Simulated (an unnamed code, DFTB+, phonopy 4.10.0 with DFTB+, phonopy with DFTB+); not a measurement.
# AgBi2 (Fm-3m): cheap methods against DFT phonons, part 3 of 4

Wanted: phonons of AgBi2 (Fm-3m) from tight binding beside DFT, with their cost.

unnamed code; DFT LDA, scalar-relativistic, plane waves, PAW (first level; the others are named where they enter).

So far, highest frequency (cm⁻¹): step 7 (force constants by phonopy, DFTB+ GFN1-xTB) 130.

The structure was built from a prototype and need not be the compound's stable phase.

### 8. Side by side: unnamed-code LDA and DFTB+ GFN1-xTB

Modes are matched by rank at each shared wavevector, so modes of unlike symmetry can be paired where their order differs.

Worked out from the results:

```yaml
root_mean_square_difference: 7.35 cm⁻¹
largest_difference: 15.03 cm⁻¹
root_mean_square_difference_on_the_path: 8.2 cm⁻¹
largest_difference_on_the_path: 17.1 cm⁻¹
```

The 12 of 33 modes that differ most. Frequencies side by side:

```
q (reciprocal lattice)  mode  unnamed LDA (cm⁻¹)  DFTB+ GFN1-xTB (cm⁻¹)
            0 0 0.3333     6              72.05                  81.76
            0 0 0.3333     9              112.5                  127.5
       0 0.3333 0.3333     3              60.77                  51.01
       0 0.3333 0.3333     4              60.77                  51.01
       0 0.3333 0.3333     6              77.05                  86.73
       0 0.3333 0.3333     7              103.1                    113
       0 0.3333 0.3333     8              105.8                  115.1
       0 0.3333 0.3333     9              105.8                  115.1
      0 0.3333 -0.3333     3              56.23                  48.03
      0 0.3333 -0.3333     7              108.1                    123
      0 0.3333 -0.3333     8              111.4                  123.2
      0 0.3333 -0.3333     9              112.5                    127
```

Lines: unnamed-code LDA. The phonon branches at the labelled points (cm⁻¹):

```
  point  branch 1  branch 2  branch 3  branch 4  branch 5  branch 6  branch 7  branch 8  branch 9
      Γ         0         0         0        80        80        80       105       105       105
halfway        23        23        62        67        67        77       105       107       107
      X        44        44        52        52        58        91        98       105       105
halfway        45        46        50        54        58        91       100       107       107
      U        46        48        52        58        61        90       105       110       111
      K        46        48        52        58        61        90       105       110       111
halfway        23        31        64        70        70        74       108       110       112
      Γ         0         0         0        80        80        80       105       105       105
halfway        24        24        53        71        74        74       109       109       111
      L        42        42        62        71        71        88       111       114       114
halfway        44        45        59        64        66        88       110       111       113
      W        48        48        53        57        58        89       108       108       114
halfway        45        49        52        54        58        90       102       108       110
      X        44        44        52        52        58        91        98       105       105
```

The same for DFTB+ GFN1-xTB:

```
point  branch 1  branch 2  branch 3  branch 4  branch 5  branch 6  branch 7  branch 8  branch 9
    Γ         0         0         0        78        78        78       102       102       102
    X        33        33        56        56        64        96       114       118       118
    U        40        44        50        62        65        96       120       122       126
    K        40        44        50        62        65        96       120       122       126
    Γ         0         0         0        78        78        78       102       102       102
    L        36        36        66        66        66       103       120       120       130
    W        40        50        50        59        62        95       124       124       126
    X        33        33        56        56        64        96       114       118       118
```

The first set of phonon branches as a text plot (rows in cm⁻¹):

```
    127 |
    121 |
    115 |                   ***               * ************
    110 |   ****       *************     **********************
    104 |************** **         *******                  ** **
     98 |          *****                                      ***
     92 |           ******                                  *****
     86 |          *      ****                   ***********
     81 |******   *           *     *****       *
     75 |  *** ***             *******   *******
     69 |     ****          ******          ***********
     63 |      *****      ** ****            ******** ***
     57 |         ***********    *                   ************
     52 |     *     ******                  *            ********
     46 |    *      *********     *        *        *************
     40 |         **         **                 *****
     34 |   *    *            **   *      *   **
     28 |       *              ***       *   *
     22 |  *   *                * * **      *
     17 |     *                  * *      **
     11 | *  *                    * *** **
      5 |   *                      *  * *
     -1 |***                        ****
     -6 |
         Γ           X   K             Γ         L        W     X
```

Differences on the mesh leave out the acoustic modes at Γ and count each listed wavevector once.

The largest difference on the solved modes is 15.0 cm⁻¹, 13 % of the first level's highest frequency, between 112 and 128 cm⁻¹ as paired by rank.

### 9. Relaxing the cell, DFTB+ GFN1-xTB

A level has its own equilibrium cell, which is sought here; levels that aren't relaxed below take the first one's cell. 

Input file relax.py:

```python
import os
import numpy as np
from ase.io import read, write
from ase.units import Rydberg
from ase.calculators.dftb import Dftb
from ase.constraints import FixSymmetry
from ase.optimize import BFGS
from ase.filters import FrechetCellFilter

def calculator(label):
    return Dftb(label=label, directory=label, kpts={'size': (12, 12, 12), 'gamma': True}, Hamiltonian_='xTB', Hamiltonian_Method='GFN1-xTB', Hamiltonian_SCCTolerance=1e-8, Hamiltonian_MaxSCCIterations=200, Hamiltonian_Filling='Fermi { Temperature [K] = 1160 }', Hamiltonian_Mixer='Broyden { MixingParameter = 0.1 }')

atoms = read('POSCAR')
atoms.set_constraint(FixSymmetry(atoms))
atoms.calc = calculator('relax')
opt = BFGS(FrechetCellFilter(atoms), trajectory='relax.traj')
if not opt.run(fmax=0.002, steps=60):
    raise RuntimeError('relaxation not converged')
print('cell', atoms.cell.cellpar().round(4), 'volume per atom', round(atoms.get_volume() / len(atoms), 4))
atoms.set_constraint()
if not os.environ.get('OMPI_COMM_WORLD_RANK', '0').strip('0'):
    write('POSCAR_relaxed', atoms, format='vasp', direct=True, parallel=False)
```

Input file POSCAR:

```
Bi Ag
 1.0000000000000000
    -3.4484065725621988    0.0000000000000000    3.4484065725621988
    -0.0000000000000000    3.4484065725621988    3.4484065725621988
    -3.4484065725621988    3.4484065725621988    0.0000000000000000
 Bi  Ag 
   2   1
Direct
  0.7500000000000001  0.7500000000000001  0.7500000000000002
  0.2500000000000000  0.2500000000000000  0.2500000000000000
  0.0000000000000000 -0.0000000000000000  0.0000000000000000
```

The run is started by

```console
$ OMP_NUM_THREADS=2 python relax.py
```

Log:

```text
[clock times left out]
Step          Energy          fmax
BFGS:    0     -226.480166        0.423460
BFGS:    1     -226.486385        0.304633
BFGS:    2     -226.492732        0.011006
BFGS:    3     -226.492706        0.000332
cell [ 4.9129  4.9129  4.9129 60.     60.     60.    ] volume per atom 27.9498
```

Step by step:

```
step  energy less that of the first step (eV)  volume (Å³)
   1                                   0.0000        82.01
   2                                  -0.0062        82.51
   3                                  -0.0126        83.80
   4                                  -0.0125        83.85
```

```
conventional cell, symmetrised  before  after  change
                         a (Å)   6.897  6.948  +0.7 %
                         b (Å)   6.897  6.948  +0.7 %
                         c (Å)   6.897  6.948  +0.7 %
              volume (Å³/atom)   27.34  27.95  +2.2 %
```

Final coordinates:

```cif
data_structure
_symmetry_space_group_name_H-M 'P 1'
_symmetry_Int_Tables_number 1
_cell_length_a 4.9129
_cell_length_b 4.9129
_cell_length_c 4.9129
_cell_angle_alpha 60.000
_cell_angle_beta 60.000
_cell_angle_gamma 60.000
_cell_volume 83.85
loop_
_atom_site_label
_atom_site_type_symbol
_atom_site_fract_x
_atom_site_fract_y
_atom_site_fract_z
_atom_site_occupancy
Bi1 Bi 0.75000 0.75000 0.75000 1
Bi2 Bi 0.25000 0.25000 0.25000 1
Ag3 Ag 0.00000 0.00000 0.00000 1
```

Numbers from this step:

```yaml
volume_per_atom: 27.95 Å³
```

Its volume is 2.2 % above that of the first level.

### 10. Displaced cells, DFTB+ GFN1-xTB (own cell)

Input file forces.py:

```python
import os
import numpy as np
from ase.io import read, write
from ase.units import Rydberg
from ase.calculators.dftb import Dftb
from glob import glob

def calculator(label):
    return Dftb(label=label, directory=label, kpts={'size': (4, 4, 4), 'gamma': True}, Hamiltonian_='xTB', Hamiltonian_Method='GFN1-xTB', Hamiltonian_SCCTolerance=1e-8, Hamiltonian_MaxSCCIterations=200, Hamiltonian_Filling='Fermi { Temperature [K] = 1160 }', Hamiltonian_Mixer='Broyden { MixingParameter = 0.1 }')

forces = []
for name in sorted(glob('POSCAR-*')):
    atoms = read(name, format='vasp')
    atoms.calc = calculator(name.replace('POSCAR', 'disp'))
    forces.append(atoms.get_forces())
    print(name, 'energy', round(atoms.get_potential_energy(), 6), 'eV  largest force', round(float(abs(forces[-1]).max()), 5), 'eV/A', flush=True)
np.save('forces.npy', np.array(forces))
```

Input file POSCAR:

```
Bi Ag
 1.0000000000000000
    -3.4739492000000007    0.0000000000000000    3.4739492000000012
     0.0000000000000000    3.4739492000000012    3.4739492000000007
    -3.4739492000000007    3.4739492000000012    0.0000000000000000
 Bi  Ag 
   2   1
Direct
  0.7500000000000000  0.7500000000000000  0.7500000000000000
  0.2500000000000000  0.2500000000000000  0.2500000000000000
  0.0000000000000000  0.0000000000000000 -0.0000000000000000
```

Input file displace.py:

```python
import phonopy
from phonopy.interface.calculator import read_crystal_structure, write_supercells_with_displacements
cell, info = read_crystal_structure('POSCAR', interface_mode='vasp')
ph = phonopy.Phonopy(cell, supercell_matrix=[3, 3, 3], primitive_matrix='P')
ph.generate_displacements(distance=0.03)
write_supercells_with_displacements('vasp', ph.supercell, ph.supercells_with_displacements)
ph.save('phonopy_disp.yaml')
print(len(ph.supercells_with_displacements), 'displaced supercells of', len(ph.supercell), 'atoms')
```

The run is started by

```console
$ python displace.py
$ OMP_NUM_THREADS=2 python forces.py
```

Log:

```text
POSCAR-001 energy -6115.301408 eV  largest force 0.07863 eV/A
POSCAR-002 energy -6115.301213 eV  largest force 0.08659 eV/A
```

The largest force components lie between 0.079 and 0.087 eV/Å.

### 11. Force constants by phonopy, DFTB+ GFN1-xTB (own cell)

Input file phonons.py:

```python
import numpy as np
import phonopy

ph = phonopy.load('phonopy_disp.yaml', produce_fc=False, is_nac=False)
f = np.load('forces.npy')
ph.forces = f - f.mean(axis=1, keepdims=True)
ph.produce_force_constants()
ph.symmetrize_force_constants()
ph.run_mesh([3, 3, 3], is_gamma_center=True)
m = ph.get_mesh_dict()
for q, w, x in zip(m['qpoints'], m['weights'], m['frequencies']):
    print('q', np.round(q, 4), 'weight', w, 'THz', np.round(x, 3))
ph.run_mesh([15, 15, 15], is_gamma_center=True)
ph.run_thermal_properties(temperatures=[100, 300], cutoff_frequency=0.05)
for t, F, S, C in zip(*ph.thermal_properties.thermal_properties):
    print(f'T {t:.0f} K  F {F:.3f} kJ/mol  S {S:.3f} J/K/mol  Cv {C:.3f} J/K/mol')
```

The run is started by

```console
$ python phonons.py
```

Log:

```text
<dir> DeprecationWarning: get_mesh_dict() is deprecated. Use the mesh property to access the Mesh result object; its qpoints, weights, frequencies, eigenvectors, and group_velocities attributes replace the dict keys.
  m = ph.get_mesh_dict()
q [0. 0. 0.] weight 1 THz [-0.    -0.     0.     2.187  2.187  2.187  2.976  2.976  2.976]
q [0.3333 0.     0.    ] weight 8 THz [0.833 0.833 1.825 1.825 1.942 2.35  3.363 3.363 3.656]
q [0.3333 0.3333 0.    ] weight 6 THz [0.908 0.908 1.427 1.427 2.23  2.44  3.216 3.311 3.311]
q [-0.3333  0.3333  0.    ] weight 12 THz [1.126 1.271 1.394 1.802 1.983 2.699 3.536 3.543 3.631]
T 100 K  F 0.090 kJ/mol  S 81.946 J/K/mol  Cv 66.823 J/K/mol
T 300 K  F -25.425 kJ/mol  S 160.258 J/K/mol  Cv 73.615 J/K/mol
```

Numbers from this step:

```yaml
lowest_frequency_on_the_path: -8.849 cm⁻¹
highest_optical_zone_centre_mode_no_lo_to_term: 99.25 cm⁻¹
lowest_optical_zone_centre_mode: 72.96 cm⁻¹
lowest_mode_on_the_q_mesh_acoustic_ones_at_the_zone_centre_apart: 27.77 cm⁻¹
```

No LO-TO term; unit eigenvectors of the mass-weighted matrix. Modes at Γ, with each element's share of the kinetic energy:

```
mode  frequency (cm⁻¹)  symmetry  Bi %  Ag %
   1               0.0       T1u    79    21
   2               0.0       T1u    79    21
   3               0.0       T1u    79    21
   4              73.0       T2g   100     0
   5              73.0       T2g   100     0
   6              73.0       T2g   100     0
   7              99.3       T1u    21    79
   8              99.3       T1u    21    79
   9              99.3       T1u    21    79
```

Displacements in mode 5 (73.0 cm⁻¹), the largest set to 1:
```
Bi1 -0.97  0.07  1.00
Bi2  0.97 -0.07 -1.00
Ag3  0.00  0.00  0.00
```

Displacements in mode 7 (99.3 cm⁻¹), the largest set to 1:
```
Bi1 -0.26  0.00  0.00
Bi2 -0.26  0.00  0.00
Ag3  1.00  0.00  0.00
```

Frequencies (cm⁻¹) at each irreducible wavevector; negative means imaginary. Frequencies by wavevector:

```
   q (fractions)  star  mode 1  mode 2  mode 3  mode 4  mode 5  mode 6  mode 7  mode 8  mode 9
           0 0 0     1       0       0       0   72.96   72.96   72.96   99.25   99.25   99.25
      0.3333 0 0     8   27.77   27.77   60.87   60.87   64.77   78.39   112.2   112.2     122
 0.3333 0.3333 0     6   30.27   30.27   47.58   47.58   74.39    81.4   107.3   110.4   110.4
-0.3333 0.3333 0    12   37.56   42.39   46.51   60.11   66.14   90.04     118   118.2   121.1
```

Phonopy, no LO-TO term. Phonon branches along the path, in cm⁻¹:

```
    point  branch 1  branch 2  branch 3  branch 4  branch 5  branch 6  branch 7  branch 8  branch 9
        Γ         0         0         0        73        73        73        99        99        99
  halfway        24        24        50        50        68        80       106       109       109
        X        24        24        55        55        63        89       107       113       113
  halfway        28        30        52        58        63        89       110       114       116
        U        35        39        48        62        64        89       115       117       120
jump to K        35        39        48        62        64        89       115       117       120
  halfway        21        29        49        66        67        75       110       111       117
        Γ         0         0         0        73        73        73        99        99        99
  halfway        21        21        59        62        62        68       108       108       117
        L        34        34        62        63        63        99       116       116       124
  halfway        37        40        52        63        64        93       118       118       122
        W        35        47        47        59        61        88       119       119       121
  halfway        31        34        54        56        63        88       112       116       117
        X        24        24        55        55        63        89       107       113       113
```

The phonon branches as a text plot (rows in cm⁻¹):

```
    121 |                *******             ****************
    116 |             ****** *****         **  *********    *****
    110 |     ***********       ***       * ***               ***
    104 |  ******                ****   ****
     99 |***                        *****        ****
     93 |                                       *    **
     88 |         *************                *       **********
     82 |     ** *             *
     77 |  ***  **              *             *
     71 |**       *              *********** *
     66 |  **  *   *****  ***********     ******  ******      ***
     60 |    **         *******   *         ********* ********
     55 |     *    *****                             *      *****
     49 |    * ****     ****   ****        *          *******
     44 |                 *****                        *** **
     38 |   *            ******    *      *         *****    *
     33 |        *      **    **               ******    ******
     27 |  *    * **  **       ***  *    *   **               **
     22 |      *    **          * *     *   *                   *
     16 |     *                    *       *
     11 | *                      *  ***  **
      5 |    *                       ** *
     -1 |*                             *
     -6 | ***                     *****
         Γ           X  U|K            Γ         L        W     X
```

The phonon density of states has structure finer than the step of the table below, so its rows give means over 5 cm⁻¹, whole bins alone (the curve runs from -18 to 138 cm⁻¹). Peaks (cm⁻¹: height): Ag 35.8: 0.0426, 116.0: 0.183; Bi 34.8: 0.116, 49.5: 0.0992, 63.2: 0.156, 89.6: 0.0931, 117.0: 0.0674.

Phonopy on the run's constants, 15x15x15 mesh, Gaussian sigma 2.0 cm-1. Table of phonon density of states by wavenumber; means over each step; values in 1/cm⁻¹/cell:

```
wavenumber (cm⁻¹)       Ag       Bi
              -15   3.3e-6   1.2e-5
              -10   2.8e-4  0.00102
               -5   9.3e-4  0.00340
                0   3.8e-4  0.00140
                5   5.9e-4  0.00217
               10  0.00189  0.00666
               15  0.00260  0.00887
               20  0.00442   0.0143
               25  0.00809   0.0261
               30   0.0197   0.0602
               35   0.0386    0.107
               40   0.0211   0.0587
               45   0.0118   0.0476
               50   0.0161   0.0931
               55  0.00819   0.0850
               60  0.00550    0.129
               65  0.00461    0.138
               70  0.00392   0.0694
               75  0.00217   0.0303
               80  0.00141   0.0190
               85  0.00130   0.0366
               90   9.4e-4   0.0798
               95   5.4e-4   0.0244
              100  0.00657  0.00491
              105   0.0321   0.0100
              110   0.0957   0.0287
              115    0.167   0.0579
              120    0.122   0.0473
              125   0.0210  0.00870
              130   2.5e-4   1.1e-4
              135        0        0
```

The thermal lines of the log leave the imaginary modes out and are not taken as results.

The top of the spectrum, reached at another wavevector, goes from 114 cm⁻¹ in the first level to 124 cm⁻¹, in a cell 2.2 % larger.

(Continued in part 4 of 4.)

[Host names and launcher messages were left out of these logs when they were recorded.]

[Logs are printed without paths, hosts, clocks, repeated set-up lines and the standing remarks that a program may print on its own settings, such as how far it seeks lower states.]

[Hosts, paths, dates, database ids (printed as entryN), source tags and the programs' standing remarks are cut or masked in the printed files.]
